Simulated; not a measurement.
# Al(110) / 1 × (1 Ag(110), 1 Al(110)) / Al(110): do interface resistances add?

Wanted: transmission through repeats of Al(110) / 1 × (1 Ag(110), 1 Al(110)) / Al(110).

Main program and level: unnamed code; plane-wave DFT, PBE, PAW files; ballistic transport by layer matching (Landauer), zero bias.

## Step 1: Starting point

The cell holds 13 atoms: 12 Al and 1 Ag. Its edges and angles: a = 2.862 Å, b = 4.048 Å, c = 18.810 Å, α = 83.8°, β = 85.6°, γ = 90.0°. It derives from Al and Ag. Regions: lead, 12 atoms (12 Al); films, 1 atom (1 Ag). The structure is stacked along c, and the current runs across the ab planes.

## Step 2: With 1 film

The film is laid into the lead at the lead's in-plane lattice, and the cell closes on the lead's own image. The mesh across the current, 26×18, is finer than the density's, because channels open and close sharply across the zone. Energies from -1 to 1 eV in steps of 0.036 eV cover the slope of the Fermi function at 300 K, so the program can form a conductance.

File input.yaml:

```yaml
crystal:
  lattice:
    - [2.862347037, 0.0, 0.0]
    - [0.0, 4.04797, 0.0]
    - [1.4311735185, 2.023985, 18.6461889395]
  atoms:
    - { symbol: Al, position: [0.9808114473, 0.9808114473, 0.0383771055] }
    - { symbol: Al, position: [0.4424343418, 0.4424343418, 0.1151313164] }
    - { symbol: Al, position: [0.9040572364, 0.9040572364, 0.1918855273] }
    - { symbol: Al, position: [0.3656801309, 0.3656801309, 0.2686397382] }
    - { symbol: Al, position: [0.8273030255, 0.8273030255, 0.3453939491] }
    - { symbol: Al, position: [0.28892592, 0.28892592, 0.42214816] }
    - { symbol: Ag, position: [0.75, 0.75, 0.5] }
    - { symbol: Al, position: [0.21107408, 0.21107408, 0.57785184] }
    - { symbol: Al, position: [0.6726969745, 0.6726969745, 0.6546060509] }
    - { symbol: Al, position: [0.1343198691, 0.1343198691, 0.7313602618] }
    - { symbol: Al, position: [0.5959427636, 0.5959427636, 0.8081144727] }
    - { symbol: Al, position: [0.0575656582, 0.0575656582, 0.8848686836] }
    - { symbol: Al, position: [0.5191885527, 0.5191885527, 0.9616228945] }
kpoints:
  mp_grid: { grid: [13, 9, 2] }
hamiltonian:
  xc: pbe
scf:
  occupations: { method: fermi_dirac, width: 0.1 }
output:
  transmission: { leads: [[0, 1]], kmesh: [26, 18], e_range: [-1.0, 1.0], de: 0.036 }
  write_potential: true
  write_density: true
  volumetric_format: npy
  elf: true
```

The run is started by

```
$ dft run input.yaml --threads 4 --pin off --max-ram 8192MiB --backend cpu --events-out ev --progress --plain --runs-dir out
```

Numbers of over 12 decimals in the logs are rounded to 6 here.

Log:

```text
Warning: crystal.symmetry: narrowed to the stabiliser of the k-point mesh — unitary ops 8 → 2; excluded 6 operations that carry a point of the 13×9×2 mesh (shift [0, 0, 0]) off the mesh (the run samples exactly the mesh kpoints.mp_grid names, as under crystal.symmetry.detect: false, and its converged state has the mesh's symmetry, not the crystal's; ε∞, the Born charges and the force constants of a linear response (`dielectric:` by the response, `phonons.method: dfpt`) are averaged over those of the crystal's operations that the state keeps within a tolerance, where `mesh_tensors`, `unaveraged_element` or `gamma_mean_max_change_ev_ang2` stands beside them; [rest of the remark cut]
Engine: dft, aarch64-unknown-linux-gnu
Pseudopotentials: kind: paw
Pseudopotential: Al, paw, valence charge 3, recommended cutoff 420 eV (normal), Al.paw
Pseudopotential: Ag, paw, valence charge 19, recommended cutoff 420 eV (normal), Ag.paw
Functional definition: PBE
  parameter kappa = 0.804
  parameter beta = 0.066725
  exchange = pbe_x(kappa = kappa, mu = beta*pi^2/3)
  correlation = pbe_c(beta = beta)
Crystal: 13 atoms, lattice volume = 216.048 Å³
Basis set: ecut = 420 eV, 4229 PW (Γ)
Bands: 41, of which v1, the nominal top of the filled ones, is band 28 counted from 1 (27 counted from 0)
Symmetry: 2 space group operations
k-points: 118 of 234
Non-local potential: Al, projectors of the file, l = 0: 2, l = 1: 2, l = 2: 1
Non-local potential: Ag, projectors of the file, l = 0: 3, l = 1: 2, l = 2: 2, l = 3: 1
PAW form: soft (Blöchl's): semilocal exchange-correlation on the pseudo side does not see the compensation charge
PAW one-centre angular grid: Al, 110 points (default); XC on 64 Gauss nodes
PAW one-centre angular grid: Ag, 590 points (default); XC on 64 Gauss nodes
Initial density: superposition of atomic densities (neutral atoms: chi_scale 0, normalization atom), corrected by the library's trained network
Initial wavefunctions: pseudopotential atomic-orbital guess
Functional: x = pbe(κ = 0.804, μ = 0.219515), c = pbe(β = 0.066725)
SCF iter   1: F=—  HF=-14040.617113 eV  |F-HF|=—  |Δ(HF+E_count)|=         —  Δρ=1.45e-3  dr2=1.63e-1  ethr=1.77e-3  ⟨swp⟩=7.4  Hψ=23023  notcnv=0  defer=24
preconditioner: auto → Kerker (q_TF=auto, 2.172 Å⁻¹)  [metal: Δε(μ)=0.012 eV  Ē_g=7.235 eV  σ=0.100 eV  W_gap=0.03  n_scr=32 (ndim 8)  ℏωp=17.3 eV  f_vac=0.000  D(μ)=5.06/eV (n_scr^D=28)]
SCF iter   2: F=—  HF=-14040.615373 eV  |F-HF|=—  |Δ(HF+E_count)|=   1.74e-3  Δρ=8.09e-4  dr2=3.87e-2  ethr=2.97e-4  ⟨swp⟩=1.0  Hψ=5782  notcnv=0  defer=31
SCF iter   3: F=—  HF=-14040.614254 eV  |F-HF|=—  |Δ(HF+E_count)|=   1.12e-3  Δρ=1.52e-4  dr2=7.44e-4  ethr=7.04e-5  ⟨swp⟩=1.0  Hψ=4642  notcnv=0  defer=31
SCF iter   4: F=—  HF=-14040.614228 eV  |F-HF|=—  |Δ(HF+E_count)|=   2.66e-5  Δρ=7.82e-5  dr2=1.21e-5  ethr=1.35e-6  ⟨swp⟩=1.0  Hψ=4642  notcnv=0  defer=31
SCF iter   5: F=—  HF=-14040.614200 eV  |F-HF|=—  |Δ(HF+E_count)|=   2.77e-5  Δρ=4.24e-5  dr2=5.02e-6  ethr=2.21e-8  ⟨swp⟩=2.0  Hψ=7852  notcnv=0  defer=31
SCF iter   6: F=—  HF=-14040.614199 eV  |F-HF|=—  |Δ(HF+E_count)|=   9.29e-7  Δρ=8.60e-6  dr2=3.19e-7  ethr=9.12e-9  ⟨swp⟩=2.4  Hψ=6820  notcnv=0  defer=31
SCF iter   7: F=-14040.614199 eV  HF=-14040.614199 eV  |F-HF|=1.07e-8  |Δ(HF+E_count)|=   5.68e-8  Δρ=8.64e-7  dr2=1.21e-8  ethr=1.82e-10  ⟨swp⟩=7.3  Hψ=14165  notcnv=0
SCF 1 converged in 7 iterations: F = -14040.614199 eV  dr2 = 1.21e-8
  greatest PAW one-centre occupation: 1.001 electrons in one spin orbital (limit 2), on the Ag atom at site 6 (counted from 0), in its partial waves of l = 0
transmission: 572 of 5664 steps passed
transmission: 1140 of 5664 steps passed
[...]
transmission: 5664 of 5664 steps passed
SCF converged after 7 iterations
Free energy (F): -14040.614199 eV
Harris-Foulkes:  -14040.614199 eV  (|F-HF|=1.07e-8)
Internal energy: -14040.446899 eV  (E = F + TS)
E sigma→0 (E₀):  -14040.530549 eV
Entropy (-TS):   -0.167300 eV (-12.869 meV/atom)
Fermi energy:    8.724251 eV
--- Per-component energies (eV) ---
  E_band       = -262.313299
  E_kinetic    = 798.722944
  E_local      = -8069.306565  (includes V_loc(G=0)·N_el)
  E_nonlocal   = 201.941680
  E_hartree    = 3920.790208
  E_xc         = -661.717887
  E_vxc        = -582.565531  (∫ρ·V_xc dr)
  E_paw        = -9508.275317  (= ΣΔE_a)
  E_vpaw       = -452.695627  (= ΣTr[D̂ρ^β])
  E_aug_tail   = 0.000286  (compensation charges beyond the density's cutoff)
  E_ewald      = -722.602249
  E_smearing   = -0.167300  (= −TS)
  E_closure    = -0.000000  (closes the sum)
  Σ components = -14040.614199   (vs F -14040.614199, Δ=0.00e0)
--- Band table (eV; the first three rows and the last of 118) ---
  k-point 0: bands = [... 24 lower, 7.9863, 8.2528, 8.5388, 8.6244, 8.7507, 8.9245, 9.8290, 10.8198, ... 9 higher]
  k-point 1: bands = [... 24 lower, 7.6422, 7.8472, 8.1976, 8.8550, 9.8025, 9.8083, 9.8215, 10.1501, ... 9 higher]
  k-point 2: bands = [... 24 lower, 8.1382, 8.6063, 8.7178, 9.0887, 9.5472, 9.7841, 10.0801, 10.2878, ... 9 higher]
  k-point 117: bands = [... 24 lower, 8.2822, 8.5978, 9.0667, 9.4281, 9.5791, 9.6769, 9.8356, 9.8705, ... 9 higher]
--- Transmission ---
  basis      : 101 plane waves across, 24 finite elements along
  points     : 236, standing for a mesh of 26 x 18
  filling    : by the input's occupations and mesh, since the crystals that have channels conduct as metals do. If one of these is a semiconductor, that mesh has misplaced its level
  energies   : 56 from -1.000000 to 0.980000 eV about the Fermi level, 0.036000 eV apart; the leads are filled to 0.000000 eV, and channels, transmission and decay are at 0.008000 eV
  crystal 0  : Al2, at the sites [0, 1], period 2.8623 Å, over 17.17 Å; its Hamiltonian steps by up to 16.0 meV
    offset         : up to 0.0000 Å between an atom of the period and one for which it stands
    filled         : 22.6 meV under the level at which it is neutral
    channels       : 2.190171e0 a spin
    conductance    : 1.4520e15 S/m² at 300 K; may be off by some 0.0 % by where its bands' edges are placed, 7.0 % from the k-mesh, 0.2 % from the distance to neutral
    slowest decay  : 0.0195 /Å at (0.3462, 0.5000)
  junction   : crystal 0 to crystal 0, 0.00 to 15.78 Å
    transmission   : 1.393138e0 a spin
    conductance    : 9.3088e14 S/m² at 300 K (9.4918e14 on every other point, 9.3048e14 on every other energy)
    error estimate : 0.0 % from the energy spacing and 0.0 % from band edges of the leads and from resonances (wavevectors taken as independent; lower de), 4.6 % from the k-mesh, 2.7 % from the steps of its leads' Hamiltonians or their offsets (lay more layers), 0.4 % from the distance to neutral
    resistance     : 3.8561e-4 Ω µm² beyond half of each lead's own
```

Elapsed: 7.4 min, on 4 threads of Arm Neoverse V2, shared host; peak memory 1 GiB; 28 min of CPU time.

Numbers from this step:

* free energy: -14040.6142 eV
* energy at zero smearing: -14040.5305 eV
* Fermi energy: 8.724 eV
* cell area: 11.59 Å²
* step of the lead's potential: 16 meV
* ballistic conductance of the lead: 1.45e15 S/m²
* estimated errors of the lead's conductance: 0, 7, 0.2 % (band edges, k-mesh, distance from neutral)
* lead conductance per cell: 2.171 G₀
* conductance of the junction: 9.31e14 S/m²
* junction conductance per cell: 1.392 G₀
* estimated errors of the junction's conductance: 0, 0, 4.6, 2.7, 0.4 % (energy step, band edges, k-mesh, leads' steps, distance from neutral)
* area resistance that the stack adds (contact term taken off, spin by spin): 0.3856 fΩ m²

Per spin. Transmission, zone mean against energy, zero at the Fermi level:

| energy (eV) | transmission, zone mean |
| --- | --- |
| -1.000 | 1.26 |
| -0.928 | 1.26 |
| -0.856 | 1.27 |
| -0.784 | 1.27 |
| -0.712 | 1.28 |
| -0.676 | 1.29 |
| -0.604 | 1.30 |
| -0.532 | 1.32 |
| -0.460 | 1.33 |
| -0.388 | 1.33 |
| -0.316 | 1.32 |
| -0.244 | 1.33 |
| -0.172 | 1.34 |
| -0.100 | 1.35 |
| -0.028 | 1.39 |
| 0.008 | 1.39 |
| 0.080 | 1.40 |
| 0.152 | 1.45 |
| 0.224 | 1.45 |
| 0.296 | 1.49 |
| 0.368 | 1.49 |
| 0.440 | 1.50 |
| 0.512 | 1.50 |
| 0.584 | 1.51 |
| 0.656 | 1.51 |
| 0.692 | 1.53 |
| 0.764 | 1.57 |
| 0.836 | 1.58 |
| 0.908 | 1.59 |
| 0.980 | 1.60 |

Per spin. Table of open channels, zone mean, lead by energy, zero at the Fermi level:

| energy (eV) | open channels, zone mean, lead |
| --- | --- |
| -1.000 | 2.05 |
| -0.892 | 2.10 |
| -0.820 | 2.10 |
| -0.712 | 2.11 |
| -0.640 | 2.12 |
| -0.532 | 2.07 |
| -0.424 | 2.07 |
| -0.352 | 2.06 |
| -0.244 | 2.06 |
| -0.136 | 2.04 |
| -0.064 | 2.11 |
| 0.008 | 2.19 |
| 0.044 | 2.15 |
| 0.116 | 2.25 |
| 0.224 | 2.33 |
| 0.332 | 2.38 |
| 0.404 | 2.36 |
| 0.512 | 2.32 |
| 0.620 | 2.32 |
| 0.692 | 2.36 |
| 0.800 | 2.39 |
| 0.872 | 2.49 |
| 0.980 | 2.46 |

Transmission over k1 and k2. At 0.0080 eV from the Fermi level.

Ten even steps from '0' (0.00) to '9' (1.93):
```
00055599999998999999955500
07655599999999999999955567
09585559999999999999555859
65986459999999999999546895
73987447999999999997447893
76477434999999999994347746
66656523899999999983256566
55665423834399934383245665
55566514889999999884156655
55665423834399934383245665
66656523899999999983256566
76477434999999999994347746
73987447999999999997447893
65986459999999999999546895
09585559999999999999555859
07655599999999999999955567
00055599999998999999955500
00000999999988899999990000
```
Columns: k1 (b1) from -0.5 to 0.462; rows upwards: k2 (b2) from -0.5 to 0.444.

Open channels over k1 and k2. At 0.0080 eV from the Fermi level.

Values, 12 rows by 16 columns, each cell a mean:
```
0.92 1.44 2.00 2.92 2.31 2.00 2.00 2.00 2.00 2.00 2.00 2.00 2.69 2.54 1.85 1.33
3.18 3.49 2.26 1.23 1.90 2.00 2.00 2.00 2.00 2.00 2.00 2.00 1.72 1.15 3.03 3.74
3.49 3.54 3.00 1.15 2.31 2.00 2.00 2.00 2.00 2.00 2.00 2.31 1.62 1.92 3.23 3.18
4.00 2.62 3.00 1.97 1.49 2.00 2.00 2.00 2.00 2.00 2.00 1.90 1.31 2.64 2.77 3.23
2.26 2.72 2.03 2.33 1.31 2.03 1.82 2.74 3.00 2.38 1.67 1.97 1.26 2.69 2.08 2.79
2.00 2.36 2.64 2.54 1.97 2.69 2.33 2.74 3.00 2.49 2.33 2.64 1.87 2.69 2.74 2.13
2.13 2.74 1.97 2.28 1.54 2.05 1.41 2.49 3.00 1.92 1.33 2.26 1.36 2.38 2.38 2.59
3.46 2.23 2.69 2.38 1.08 2.00 2.08 2.33 2.33 2.28 2.00 1.69 1.15 3.00 2.28 2.90
3.74 3.69 3.00 1.15 2.31 2.00 2.00 2.00 2.00 2.00 2.00 2.31 1.62 1.92 3.23 3.59
3.74 3.38 2.59 1.05 1.90 2.00 2.00 2.00 2.00 2.00 2.00 2.10 1.41 1.31 3.28 3.33
1.23 2.56 2.00 2.31 2.31 2.00 2.00 2.00 2.00 2.00 2.00 2.00 2.62 2.00 2.15 2.67
0.21 0.10 0.67 3.23 2.10 2.00 2.00 2.00 2.00 2.00 2.00 2.00 2.36 2.46 0.51 0.00
```
Columns: k1 (b1) from -0.5 to 0.462; rows upwards: k2 (b2) from -0.5 to 0.444.

ELF in the ca plane at fractional y = 0.058, with atoms of Al within 0.2 Å of it. It is the smooth field of the valence electrons, not physical close to the nuclei.

Ten even steps from '0' (0.05) to '9' (0.63), each cell a mean:
```
40069995259999889986432479987687568776103889
74488897479999879985322368975569986457767767
89986689999889999986422368975468985336997545
79975468998778999998533579986569985336997434
79975468987678999988755787897787787557887535
88886578998778999977877873599983148777336766
52388789999888999988866872499980018995003888
30069997479989999998644687799882028994121999
```
Columns run along c (18.8 Å), rows up along a (2.9 Å). Atoms in or near the plane, at fractional coordinates: Al at (0.88, 0.06).

Electrostatic potential energy in the ca plane at fractional y = 0.058, with atoms of Al within 0.2 Å of it. With pseudopotentials it is smooth inside the atoms' cores, unlike the true potential.

Ten even steps from '0' (-9 eV) to '9' (10 eV), each cell a mean:
```
02217960005997546899989986689972016982120586
30038972016997546899988999999997668996214898
75579986457998667899988999999999899999778999
98899998888888888877899876789997789999889999
88899999999888999755799842369973248997557999
53479998889888999744699720048840105883003798
10048985468988888755799720048831413871340587
03217961026998768877899841258840203870461485
```
Columns run along c (18.8 Å; values clipped at the 3rd and 97th percentile), rows up along a (2.9 Å). Atoms in or near the plane, at fractional coordinates: Al at (0.88, 0.06).

Valence density in the ca plane at fractional y = 0.058, with atoms of Al within 0.2 Å of it. It is the smooth field of the valence electrons, not physical close to the nuclei.

Ten even steps from '0' (0.07 e/Å³) to '9' (0.26 e/Å³), each cell a mean:
```
51167676357667767666787667765566566566214667
64566576567667767666799656654356765346666545
67765457777667777666798666653346753234675434
56653346766556777666777667754456764234665323
57653345665556666666665666775566665345776433
67764456765556666666655664576674246556446545
53466567776556766766655664577772027675004666
40167676567667777666766676676673137675003777
```
Columns run along c (18.8 Å), rows up along a (2.9 Å). Atoms in or near the plane, at fractional coordinates: Al at (0.88, 0.06).

The lead's potential steps by 16 meV from period to period, small in itself. The program estimates the junction's conductance to 4.6 % from the k-mesh, 0.4 % from the leads' distance from neutral and 2.7 % from their steps.

By hand: 1/G − 1/G_lead = 1/0.9309 − 1/1.452 = 0.386 fΩ m² with G in 10¹⁵ S/m².

## Step 3: With 2 films, bilayers 2

The stack now holds 2 films; the k-mesh follows the cell, and the energies span -0.27 to 0.27 eV.

System of this step: Al(110) / 2 × (1 Ag(110), 1 Al(110)) / Al(110). The cell holds 15 atoms: 13 Al and 2 Ag. Cell: a = 2.862 Å, b = 4.048 Å, c = 21.692 Å, α = 84.6°, β = 86.2°, γ = 90.0°. It derives from Al and Ag. Regions: lead, 12 atoms (12 Al); films, 3 atoms (2 Ag and 1 Al). The structure is stacked along c, and the current runs across the ab planes.

File input.yaml:

```yaml
crystal:
  lattice:
    - [2.862347037, 0.0, 0.0]
    - [0.0, 4.04797, 0.0]
    - [1.4311735185, 2.023985, 21.5494691754]
  atoms:
    - { symbol: Al, position: [0.98339665, 0.98339665, 0.0332067001] }
    - { symbol: Al, position: [0.4501899499, 0.4501899499, 0.0996201002] }
    - { symbol: Al, position: [0.9169832499, 0.9169832499, 0.1660335003] }
    - { symbol: Al, position: [0.3837765498, 0.3837765498, 0.2324469004] }
    - { symbol: Al, position: [0.8505698498, 0.8505698498, 0.2988603005] }
    - { symbol: Al, position: [0.3173631497, 0.3173631497, 0.3652737006] }
    - { symbol: Ag, position: [0.7836815748, 0.7836815748, 0.4326368503] }
    - { symbol: Al, position: [0.25, 0.25, 0.5] }
    - { symbol: Ag, position: [0.7163184252, 0.7163184252, 0.5673631497] }
    - { symbol: Al, position: [0.1826368503, 0.1826368503, 0.6347262994] }
    - { symbol: Al, position: [0.6494301502, 0.6494301502, 0.7011396995] }
    - { symbol: Al, position: [0.1162234502, 0.1162234502, 0.7675530996] }
    - { symbol: Al, position: [0.5830167501, 0.5830167501, 0.8339664997] }
    - { symbol: Al, position: [0.0498100501, 0.0498100501, 0.9003798998] }
    - { symbol: Al, position: [0.51660335, 0.51660335, 0.9667932999] }
kpoints:
  mp_grid: { grid: [13, 9, 2] }
hamiltonian:
  xc: pbe
scf:
  occupations: { method: fermi_dirac, width: 0.1 }
output:
  transmission:
    leads: [[0, 1]]
    kmesh: [26, 18]
    e_range: [-0.27, 0.27]
    de: 0.036
  write_potential: true
  write_density: true
  volumetric_format: npy
```

Log:

```text
[...]
Crystal: 15 atoms, lattice volume = 249.687 Å³
Basis set: ecut = 420 eV, 4903 PW (Γ)
Bands: 54, of which v1, the nominal top of the filled ones, is band 39 counted from 1 (38 counted from 0)
Symmetry: 2 space group operations
k-points: 118 of 234
[...]
--- Transmission ---
  basis      : 101 plane waves across, 27 finite elements along
  points     : 236, standing for a mesh of 26 x 18
[...]
filled         : 23.9 meV under the level at which it is neutral
    channels       : 2.168803e0 a spin
[...]
slowest decay  : 0.0066 /Å at (0.5000, 0.3333)
  junction   : crystal 0 to crystal 0, 0.00 to 18.69 Å
    transmission   : 1.160375e0 a spin
[...]
resistance     : 6.0673e-4 Ω µm² beyond half of each lead's own
[key lines of the parts left out:]
SCF converged after 7 iterations
Free energy (F): -22168.719845 eV
Fermi energy:    9.326343 eV
```

Run time: 3.7 min. Hardware: 4 threads; peak memory 1.3 GiB; 14 min of CPU time.

Numbers from this step:

```
free energy                                                                : -22168.7198 eV
energy at zero smearing                                                    : -22168.6264 eV
Fermi energy                                                               : 9.326 eV
step of the lead's potential                                               : 20.1 meV
conductance of the junction                                                : 7.72e14 S/m²
junction conductance per cell                                              : 1.154 G₀
estimated errors of the junction's conductance                             : 0.2, 0.1, 4.9, 5.1, 0.7 % (energy step, band edges, k-mesh, leads' steps, distance from neutral)
area resistance that the stack adds (contact term taken off, spin by spin) : 0.6067 fΩ m²
```

Per spin. The transmission, zone mean by energy, zero at the Fermi level:

| energy (eV) | transmission, zone mean |
| --- | --- |
| -0.270 | 1.10 |
| -0.234 | 1.11 |
| -0.198 | 1.12 |
| -0.162 | 1.12 |
| -0.126 | 1.11 |
| -0.090 | 1.12 |
| -0.054 | 1.14 |
| -0.018 | 1.15 |
| 0.018 | 1.16 |
| 0.054 | 1.17 |
| 0.090 | 1.18 |
| 0.126 | 1.19 |
| 0.162 | 1.21 |
| 0.198 | 1.21 |
| 0.234 | 1.22 |
| 0.270 | 1.23 |

The conductance of the junction is 7.7e14 S/m², 17 % under the 9.3e14 S/m² of the last finished run.

[end of part 1 of 2]

[Logs are printed without paths, hosts, clocks, repeated set-up lines and the standing remarks that a program may print on its own settings, such as how far it seeks lower states.]

[Hosts, paths, dates, database ids (printed as entryN), source tags and the programs' standing remarks are cut or masked in the printed files.]
